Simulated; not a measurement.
# H on Ta(110), ontop start, 2x2 cell: photoemission fingerprints, part 2 of 2

Wanted: core-level shifts and unfolded surface bands for H on Ta(110), ontop start, 2x2 cell. Spin–orbit coupling is left out of the bands throughout.

DFT, PBE, plane-wave PAW, default files, scalar-relativistic.

So far, work function, upper face (eV): step 2 (the clean face) 4.79; step 3 (relaxation) 4.44.

## 4. Bands by layer (continued)

The DOS has structure finer than the step of the table below, so its rows give means over 0.5 eV, whole bins alone (the curve runs from -9.97 to 1.82 eV). Peaks (eV: height): total -5.17: 7.28, -2.88: 16.6, -1.27: 29.5, -0.38: 27.4; Ta 5d -2.88: 13.7, -1.38: 27.9; Ta 6s -6.97: 1.44, -4.17: 3.87, -3.27: 2.90, -0.38: 2.45; Ta 6p* -2.77: 0.369, -0.17: 1.50; H 1s -6.88: 0.727, -5.67: 1.73, -5.17: 2.46.

* holds the states left over by the projection beside any projected weight of its own. The DOS by E, zero at the Fermi level; means over each step; values in states/eV/cell:

| E (eV) | total | Ta 5d | Ta 6s | Ta 6p* | H 1s |
| --- | --- | --- | --- | --- | --- |
| -9.0 | 0 | 0 | 0 | 0 | 0 |
| -8.5 | 0.0193 | 0.00124 | 0.0132 | 2.7e-4 | 0.00462 |
| -8.0 | 0.711 | 0.0475 | 0.470 | 0.0124 | 0.181 |
| -7.5 | 1.18 | 0.0952 | 0.694 | 0.0306 | 0.356 |
| -7.0 | 2.16 | 0.209 | 1.24 | 0.0648 | 0.648 |
| -6.5 | 1.71 | 0.166 | 1.13 | 0.0512 | 0.362 |
| -6.0 | 3.33 | 0.722 | 1.54 | 0.0990 | 0.964 |
| -5.5 | 4.85 | 1.39 | 2.03 | 0.136 | 1.31 |
| -5.0 | 5.43 | 1.72 | 2.14 | 0.158 | 1.41 |
| -4.5 | 4.44 | 1.68 | 2.44 | 0.126 | 0.187 |
| -4.0 | 8.81 | 5.20 | 3.27 | 0.187 | 0.151 |
| -3.5 | 10.5 | 7.38 | 2.76 | 0.217 | 0.112 |
| -3.0 | 15.2 | 12.3 | 2.53 | 0.320 | 0.135 |
| -2.5 | 12.1 | 10.3 | 1.31 | 0.290 | 0.225 |
| -2.0 | 9.51 | 8.50 | 0.530 | 0.246 | 0.236 |
| -1.5 | 22.8 | 21.6 | 0.478 | 0.542 | 0.190 |
| -1.0 | 26.0 | 24.0 | 1.01 | 0.838 | 0.186 |
| -0.5 | 25.3 | 21.9 | 1.99 | 1.21 | 0.193 |
| 0.0 | 20.6 | 17.4 | 1.81 | 1.31 | 0.143 |
| 0.5 | 12.3 | 10.1 | 0.939 | 1.18 | 0.0970 |
| 1.0 | 10.8 | 8.94 | 0.668 | 1.06 | 0.0909 |
| 1.5 | 11.0 | 9.52 | 0.650 | 0.754 | 0.0854 |

Sums over each group's atoms; a table of it gives point samples, which can step over narrow peaks. The DOS of the group by E, zero at the Fermi level; 7 of 9 lines; values in states/eV:

| E (eV) | other layers: Ta 5d | layer 1: Ta 5d | layer 3: Ta 5d | layer 2: Ta 5d | other layers: Ta 6s | adsorbate: H 1s | layer 3: Ta 6s |
| --- | --- | --- | --- | --- | --- | --- | --- |
| -9.93 | 0 | 0 | 0 | 0 | 0 | 0 | 0 |
| -9.53 | 0 | 0 | 0 | 0 | 0 | 0 | 0 |
| -8.93 | 0 | 0 | 0 | 0 | 0 | 0 | 0 |
| -8.53 | 0 | 2.4e-5 | 0 | 0 | 4.2e-6 | 9.2e-5 | 2.0e-5 |
| -8.12 | 3.6e-5 | 0.0301 | 6.8e-5 | 0.00101 | 0.00480 | 0.117 | 0.0238 |
| -7.53 | 3.5e-4 | 0.0699 | 9.2e-4 | 0.00673 | 0.00574 | 0.298 | 0.0321 |
| -7.12 | 0.00188 | 0.148 | 0.00340 | 0.0199 | 0.0858 | 0.574 | 0.171 |
| -6.72 | 0.00610 | 0.201 | 0.00539 | 0.0295 | 0.247 | 0.662 | 0.469 |
| -6.12 | 0.0172 | 0.276 | 0.0144 | 0.0454 | 0.252 | 0.577 | 0.559 |
| -5.72 | 0.0428 | 1.47 | 0.0309 | 0.137 | 0.333 | 1.70 | 0.458 |
| -5.33 | 0.0913 | 1.12 | 0.0672 | 0.167 | 0.584 | 1.37 | 0.479 |
| -4.72 | 0.162 | 0.339 | 0.216 | 0.205 | 0.660 | 0.244 | 0.593 |
| -4.33 | 0.439 | 0.569 | 0.824 | 0.601 | 0.871 | 0.167 | 0.815 |
| -3.92 | 0.894 | 0.946 | 1.97 | 1.73 | 0.769 | 0.134 | 0.851 |
| -3.52 | 1.21 | 1.37 | 2.07 | 1.71 | 0.740 | 0.103 | 0.752 |
| -2.92 | 3.01 | 2.25 | 3.88 | 3.81 | 0.882 | 0.132 | 0.503 |
| -2.52 | 2.04 | 2.26 | 2.44 | 2.61 | 0.382 | 0.203 | 0.194 |
| -2.12 | 2.06 | 2.64 | 2.06 | 2.98 | 0.235 | 0.331 | 0.0824 |
| -1.52 | 5.05 | 4.70 | 6.10 | 6.52 | 0.207 | 0.190 | 0.0711 |
| -1.12 | 6.82 | 6.77 | 6.53 | 6.18 | 0.207 | 0.200 | 0.169 |
| -0.72 | 6.54 | 5.29 | 4.52 | 4.39 | 0.574 | 0.198 | 0.263 |
| -0.12 | 6.21 | 5.00 | 4.41 | 4.21 | 0.922 | 0.139 | 0.409 |
| 0.07 | 4.81 | 3.88 | 3.53 | 3.31 | 0.664 | 0.142 | 0.245 |
| 0.28 | 4.49 | 3.17 | 2.78 | 2.66 | 0.528 | 0.145 | 0.143 |
| 0.68 | 3.32 | 2.13 | 1.73 | 1.62 | 0.462 | 0.0757 | 0.0789 |
| 1.27 | 2.84 | 3.61 | 1.91 | 1.88 | 0.238 | 0.0956 | 0.135 |
| 1.68 | 3.28 | 3.31 | 1.54 | 1.51 | 0.221 | 0.0881 | 0.124 |

This run's widths, added to any smearing of the DOS itself: Gaussian 0.35 eV, Lorentzian 0.1 eV plus 0.05 an eV of depth. The intensity by binding energy, zero at the Fermi level; values in % of the maximum within 13 eV:

| binding energy (eV) | 21.2 eV | 100 eV | 1486.7 eV | 2984.3 eV | 9251.7 eV |
| --- | --- | --- | --- | --- | --- |
| -1 | 1.55 | 1.56 | 1.52 | 1.54 | 1.64 |
| 0 | 42.4 | 43.3 | 43.0 | 43.5 | 46.5 |
| 1 | 96.5 | 97.9 | 95.7 | 95.6 | 96.5 |
| 2 | 44.4 | 44.2 | 42.3 | 42.0 | 42.9 |
| 3 | 42.9 | 40.4 | 45.8 | 47.0 | 53.9 |
| 4 | 21.6 | 20.8 | 22.7 | 23.9 | 33.0 |
| 5 | 24.4 | 25.9 | 11.7 | 11.7 | 17.6 |
| 6 | 16.5 | 17.7 | 6.69 | 6.80 | 11.3 |
| 7 | 8.19 | 8.69 | 2.96 | 3.25 | 6.88 |
| 8 | 3.01 | 3.35 | 1.27 | 1.41 | 3.01 |
| 9 | 0.653 | 0.696 | 0.353 | 0.373 | 0.621 |

Maxima picked by a test of local sharpness, so broad peaks and shoulders can be missing; peaks within 0.45 eV of a curve's cut are left out. Valence peaks, by row:

| photon energy (eV) | binding energy (eV) | height (% of the maximum within 13 eV) | main shell | its share (%) |
| --- | --- | --- | --- | --- |
| 21.2 | 5.2 | 27.56 | H 1s | 53.14 |
| 21.2 | 2.75 | 44.94 | Ta 5d | 95.14 |
| 21.2 | 2.25 | 45.41 | Ta 5d | 92.99 |
| 21.2 | 1.15 | 100 | Ta 5d | 97.47 |
| 100 | 5.2 | 29.36 | Ta 5d | 54.94 |
| 100 | 2.25 | 45.43 | Ta 5d | 92.77 |
| 100 | 1.15 | 100 | Ta 5d | 97.52 |
| 1487 | 5.15 | 12.09 | Ta 5d | 84.45 |
| 1487 | 2.85 | 47.23 | Ta 5d | 95.73 |
| 1487 | 1.2 | 100 | Ta 5d | 98.97 |
| 2984 | 5.1 | 12.02 | Ta 5d | 77.26 |
| 2984 | 2.85 | 48.36 | Ta 5d | 93.92 |
| 2984 | 1.2 | 100 | Ta 5d | 98.52 |
| 9252 | 5.1 | 17.71 | Ta 6s | 53.01 |
| 9252 | 2.9 | 54.58 | Ta 5d | 80.68 |
| 9252 | 1.2 | 100 | Ta 5d | 95.25 |
| 9252 | 0.45 | 92.47 | Ta 5d | 88.88 |

The planar mean, electrostatic potential oscillates, so the rows of the table below give means over windows of 1 Å about each position, cut where the curve ends. Its maxima inside the range that stand out by 2 % of the span (Å: eV): 8.7: -1.37, 10.9: -1.43, 13.3: -1.57. Its minima: 7.5: -19.6, 9.9: -19.3, 12.1: -19.4, 14.5: -19.6.

From the Fermi level. The planar mean, electrostatic potential by z; means over each step:

z (Å), planar mean, electrostatic potential (eV) and a bar from the least value:
```
        0        4.7 ##############################
        1        4.8 ##############################
        2        4.8 ##############################
        3        4.8 ##############################
        4        4.8 ##############################
        5        4.5 ##############################
        6        2.2 ##########################
        7      -11.7 ######
        8      -11.4 ######
        9       -5.9 ##############
       10      -15.9 
       11       -3.7 ##################
       12      -15.7 
       13       -6.2 ##############
       14      -11.9 ######
       15      -12.1 ######
       16        1.2 #########################
       17        4.2 #############################
       18        4.4 #############################
       19        4.4 #############################
       20        4.4 #############################
       21        4.4 #############################
       22        4.4 #############################
       23        4.6 ##############################
```

Shapes are the site's partial DOS without matrix elements, which overweights lines from ligand s bands. Table of intensity, Ta L-beta5 by emission energy less the core level's binding energy, zero at the Fermi level; read off at these points:

| emission energy less the core level's binding energy (eV) | intensity, Ta L-beta5 (% of the unpolarised maximum) |
| --- | --- |
| -9.50 | 12.4 |
| -9.00 | 14.2 |
| -8.50 | 16.2 |
| -8.00 | 18.8 |
| -7.50 | 21.9 |
| -7.00 | 25.6 |
| -6.50 | 30.1 |
| -6.00 | 35.5 |
| -5.50 | 41.9 |
| -5.00 | 49.2 |
| -4.50 | 57.5 |
| -4.00 | 66.4 |
| -3.50 | 75.5 |
| -3.00 | 84.2 |
| -2.50 | 91.8 |
| -2.00 | 97.4 |
| -1.50 | 99.9 |
| -1.38 | 100.0 |
| -1.00 | 98.5 |
| -0.50 | 92.7 |
| 0.00 | 83.3 |
| 0.50 | 71.9 |
| 1.00 | 60.4 |

Window up to 1.8 eV. Shell moments, by row:

| element | shell | occupied states an atom | centre of occupied part (eV) | rms width of occupied part (eV) | centre up to the window's top (eV) | rms width up to the window's top (eV) |
| --- | --- | --- | --- | --- | --- | --- |
| H | 1s | 1.153 | -5.055 | 1.857 | -4.756 | 2.23 |
| Ta | 6s | 0.8331 | -3.925 | 2.023 | -3.425 | 2.409 |
| Ta | 6p* | 0.1641 | -1.864 | 1.821 | -0.7224 | 1.959 |
| Ta | 5d | 3.97 | -1.775 | 1.34 | -1.158 | 1.645 |

Recipe: projected DOS times atomic cross section and asymmetry factor (linear light, 0° from the polarisation), occupied states only, Fermi edge at 20 K, a Lorentzian width of 0.1 eV growing by 0.05 eV per eV of binding energy, and a resolution of 0.35 eV. Each atom is damped by exp[−depth/(λ cos θ)], θ = 75° from the normal, λ from the universal curve. The files freeze Ta 4f, so the spectra stop above those lines. Curves are cut 10 eV under the photon energy, above any shell that the free atom's threshold puts out of reach, or at the lower edge of the window: 10 eV at 21.2 eV, 10 eV at 100 eV, 10 eV at 1486.7 eV, 10 eV at 2984.3 eV and 10 eV at 9251.7 eV. A star in tables and legends marks shells that hold the states left over by the projection (1.8 % of the filled ones), a stand-in for orbitals that the files don't project on. Matrix elements of the solid and inelastic losses aren't modelled, nor non-dipole terms, which matter above 3 keV.

How the area divides among the shells (%):

| shell | 21.2 eV | 100 eV | 1486.7 eV | 2984.3 eV | 9251.7 eV |
| --- | --- | --- | --- | --- | --- |
| H 1s | 13.0 | 10.9 | 0.0 | 0.0 | 0.0 |
| Ta 6s | 0.0 | 2.2 | 4.4 | 6.4 | 19.6 |
| Ta 5d | 86.6 | 86.8 | 95.2 | 93.2 | 79.4 |

Regions along c: top from 13.3 to 19.5 Å, middle from 10.3 to 13.3 Å, bottom from 3.5 to 10.3 Å.

The largest force component on a free atom is 0.038 eV/Å, a little over the usual target of 0.03 eV/Å. At the Fermi level the DOS is 20.12 states/eV a cell, and on the broadened curves Ta 5d holds 84 % of the total there.

## 5. Z+1 stand-in on atom 6

System of this step: Ta15H3W. The cell holds 19 atoms: 3 H, 15 Ta and 1 W. Cell: a = 6.620 Å, b = 5.733 Å, c = 23.672 Å, α = 90.0°, β = 90.0°, γ = 54.7°. It derives from Ta. Regions: ad, 3 atoms (3 H); L1, 4 atoms (3 Ta and 1 W); L2, 4 atoms (4 Ta); L3, 4 atoms (4 Ta); rest, 4 atoms (4 Ta). Vacuum lies along c.

An atom with a screened core hole acts much like the next element, so total energies with that element on different sites give core-level shifts.

Contents of input.yaml:

```yaml
crystal:
  lattice:
    - [6.62, 0.0, 0.0]
    - [3.31, 4.6810468915, 0.0]
    - [0.0, 0.0, 23.6715703372]
  atoms:
    - { symbol: H, position: [0.1987491755, 0.1213227696, 0.6527464393] }
    - { symbol: H, position: [0.8048565338, 0.3692751698, 0.6555363279] }
    - { symbol: H, position: [0.176377375, 0.6397809435, 0.6564001558] }
    - { symbol: Ta, position: [-0.0003852777, 0.0010559606, 0.6119653627] }
    - { symbol: Ta, position: [0.5014342884, -0.0034749872, 0.6085462509] }
    - { symbol: W, position: [-0.0007821087, 0.5017680508, 0.6130871964] }
    - { symbol: Ta, position: [0.4998215648, 0.4958500924, 0.6124872738] }
    - { symbol: Ta, position: [0.7487069605, 0.5017512583, 0.5142792128] }
    - { symbol: Ta, position: [0.2504633279, 0.4974248959, 0.5142435116] }
    - { symbol: Ta, position: [0.752072246, -0.0010156823, 0.51364882] }
    - { symbol: Ta, position: [0.2488160982, -0.001167629, 0.5144466348] }
    - { symbol: Ta, position: [0.0, 0.0, 0.415710631] }
    - { symbol: Ta, position: [0.5, 0.0, 0.415710631] }
    - { symbol: Ta, position: [0.0, 0.5, 0.415710631] }
    - { symbol: Ta, position: [0.5, 0.5, 0.415710631] }
    - { symbol: Ta, position: [0.75, 0.5, 0.316835761] }
    - { symbol: Ta, position: [0.25, 0.5, 0.316835761] }
    - { symbol: Ta, position: [0.75, 0.0, 0.316835761] }
    - { symbol: Ta, position: [0.25, 0.0, 0.316835761] }
kpoints:
  mp_grid: { grid: [8, 8, 1] }
scf:
  occupations: { method: fermi_dirac, width: 0.05 }
  n_extra_bands: 17
hamiltonian:
  xc: pbe
  pseudopotentials: { kind: paw }
output:
  forces: true
  write_potential: true
  volumetric_format: []
efield:
  axis: 3
  dipole_correction: true
```

On the command line:

```
> dft run input.yaml --threads 4 --pin off --max-ram 20480MiB --backend cpu --events-out ev --progress --plain --runs-dir out
```

The job ended after 2.6 min (4 threads of Arm Neoverse V1, shared host; peak memory 3.4 GiB).

Numbers from this step:

```yaml
free_energy: -159409.4788 eV
energy_at_zero_smearing: -159409.3992 eV
smearing_term_ts: 0.1592 eV
fermi_energy: 4.788 eV
```

## 6. Z+1 stand-in on atom 7

System of this step: Ta15H3W. The cell holds 19 atoms: 3 H, 15 Ta and 1 W. Its edges and angles: a = 6.620 Å, b = 5.733 Å, c = 23.672 Å, α = 90.0°, β = 90.0°, γ = 54.7°. It derives from Ta. Regions: ad, 3 atoms (3 H); L1, 4 atoms (3 Ta and 1 W); L2, 4 atoms (4 Ta); L3, 4 atoms (4 Ta); rest, 4 atoms (4 Ta). Vacuum lies along c.

The same swap on atom 7.

Edit input.yaml of step 5 so:

```diff
@@ -11,4 +11,4 @@
     - { symbol: Ta, position: [0.5014342884, -0.0034749872, 0.6085462509] }
-    - { symbol: W, position: [-0.0007821087, 0.5017680508, 0.6130871964] }
-    - { symbol: Ta, position: [0.4998215648, 0.4958500924, 0.6124872738] }
+    - { symbol: Ta, position: [-0.0007821087, 0.5017680508, 0.6130871964] }
+    - { symbol: W, position: [0.4998215648, 0.4958500924, 0.6124872738] }
     - { symbol: Ta, position: [0.7487069605, 0.5017512583, 0.5142792128] }
```

Elapsed: 2.6 min, on 4 threads; peak memory 3.4 GiB; 10 min of CPU time.

Numbers from this step:

| Property | Result |
| --- | --- |
| free energy | -159409.5209 eV |
| energy at zero smearing | -159409.4410 eV |
| smearing term TS | 0.1599 eV |
| Fermi energy | 4.773 eV |

## 7. Z+1 stand-in on atom 12

System of this step: Ta15H3W. The cell holds 19 atoms: 3 H, 15 Ta and 1 W. Cell: a = 6.620 Å, b = 5.733 Å, c = 23.672 Å, α = 90.0°, β = 90.0°, γ = 54.7°. It derives from Ta. Regions: ad, 3 atoms (3 H); L1, 4 atoms (4 Ta); L2, 4 atoms (4 Ta); L3, 4 atoms (1 W and 3 Ta); rest, 4 atoms (4 Ta). Vacuum lies along c.

The same swap on atom 12.

Edit input.yaml of step 6 so:

```diff
@@ -12,3 +12,3 @@
     - { symbol: Ta, position: [-0.0007821087, 0.5017680508, 0.6130871964] }
-    - { symbol: W, position: [0.4998215648, 0.4958500924, 0.6124872738] }
+    - { symbol: Ta, position: [0.4998215648, 0.4958500924, 0.6124872738] }
     - { symbol: Ta, position: [0.7487069605, 0.5017512583, 0.5142792128] }
@@ -17,3 +17,3 @@
     - { symbol: Ta, position: [0.2488160982, -0.001167629, 0.5144466348] }
-    - { symbol: Ta, position: [0.0, 0.0, 0.415710631] }
+    - { symbol: W, position: [0.0, 0.0, 0.415710631] }
     - { symbol: Ta, position: [0.5, 0.0, 0.415710631] }
```

Run time: 2.5 min. Hardware: 4 threads; peak memory 3.4 GiB; 10 min of CPU time.

This step gave:

```yaml
free_energy: -159409.9290 eV
energy_at_zero_smearing: -159409.8501 eV
smearing_term_ts: 0.1576 eV
fermi_energy: 4.789 eV
```

## 8. Shifts from the Z+1 runs

An atom with a screened core hole acts like the next element, so the difference of two such total energies is the shift between the two sites; positive is more bound. Shifts count from the last listed atom of each element.

| atom | region | replaced by | shell meant | free energy (eV) | shift (eV) |
| --- | --- | --- | --- | --- | --- |
| Ta6 | layer 1 | W | 4f | -159409.479 | +0.45 |
| Ta7 | layer 1 | W | 4f | -159409.521 | +0.41 |
| Ta12 | layer 3 | W | 4f | -159409.929 | +0.00 |

The stand-in's nearest image is 5.7 Å away. The method gives no absolute levels and the same shift for every shell of an atom.

## 9. Summary of results

| Property | Result |
| --- | --- |
| work function | 4.43 eV (other face 4.82 eV) |
| change from the clean face | -0.36 eV |
| Ta 5d centre of the filled part above −10 eV, from the plotted curve, layer 1 | -2.00 eV |
| Ta 5d centre of the filled part above −10 eV, from the plotted curve, layer 3 | -1.83 eV |
| Ta core shifts among the listed atoms, from the last listed one | +0.00 to +0.45 eV |

**Reading.** The Fermi level of H on Ta(110), ontop start, 2x2 cell lies 4.43 eV (other face 4.82 eV) below the vacuum, a change of -0.36 eV from the clean face. Only the strongest levels a point were stored, too few to count surface states. The group slid 1.8 Å sideways from its starting site. After relaxation H1 stands 0.98 Å above the top layer, bonded to 3 Ta atoms at 1.99 to 2.05 Å. The bare lower face differs from the lower face of the clean 1×1 slab by 0.04 eV, a measure of the error from mesh and slab. Core shifts by the Z+1 route: Ta +0.00 to +0.45 eV. Among the sites run, the most bound Ta 4f level is that of Ta6 (layer 1), bonded to 3 H; the least bound, 0.45 eV shallower, that of Ta12 (layer 3), bonded to 14 Ta. At 21.2 eV the valence spectrum has its highest listed peaks within 9.55 eV at 1.1 eV (Ta 5d), 2.2 eV (Ta 5d), 2.8 eV (Ta 5d) and 5.2 eV (H 1s). At 1486.7 eV the valence spectrum has its highest listed peaks within 9.55 eV at 1.2 eV (Ta 5d) and 2.9 eV (Ta 5d). The shell named is the one with most of the intensity, cross sections included, not always the one with most states there. In the main run, from 1486.7 eV towards hard X-rays the Ta 6s share grows by 15 points, as its cross section falls more slowly with photon energy than those of the shells it gains on. Spin–orbit coupling is left out, which matters for the heavy atoms here. The slab's own atoms span 7.0 Å, so bulk bands appear as a few quantum-well levels, and states of the two faces can mix.

[Logs are printed without paths, hosts, clocks, repeated set-up lines and the standing remarks that a program may print on its own settings, such as how far it seeks lower states.]

[Hosts, paths, dates, database ids (printed as entryN), source tags and the programs' standing remarks are cut or masked in the printed files.]

[Maps of the electrostatic potential energy from the program leave out the sawtooth potential of an applied field or a dipole correction, so their vacuum need not be flat; work functions include it.]
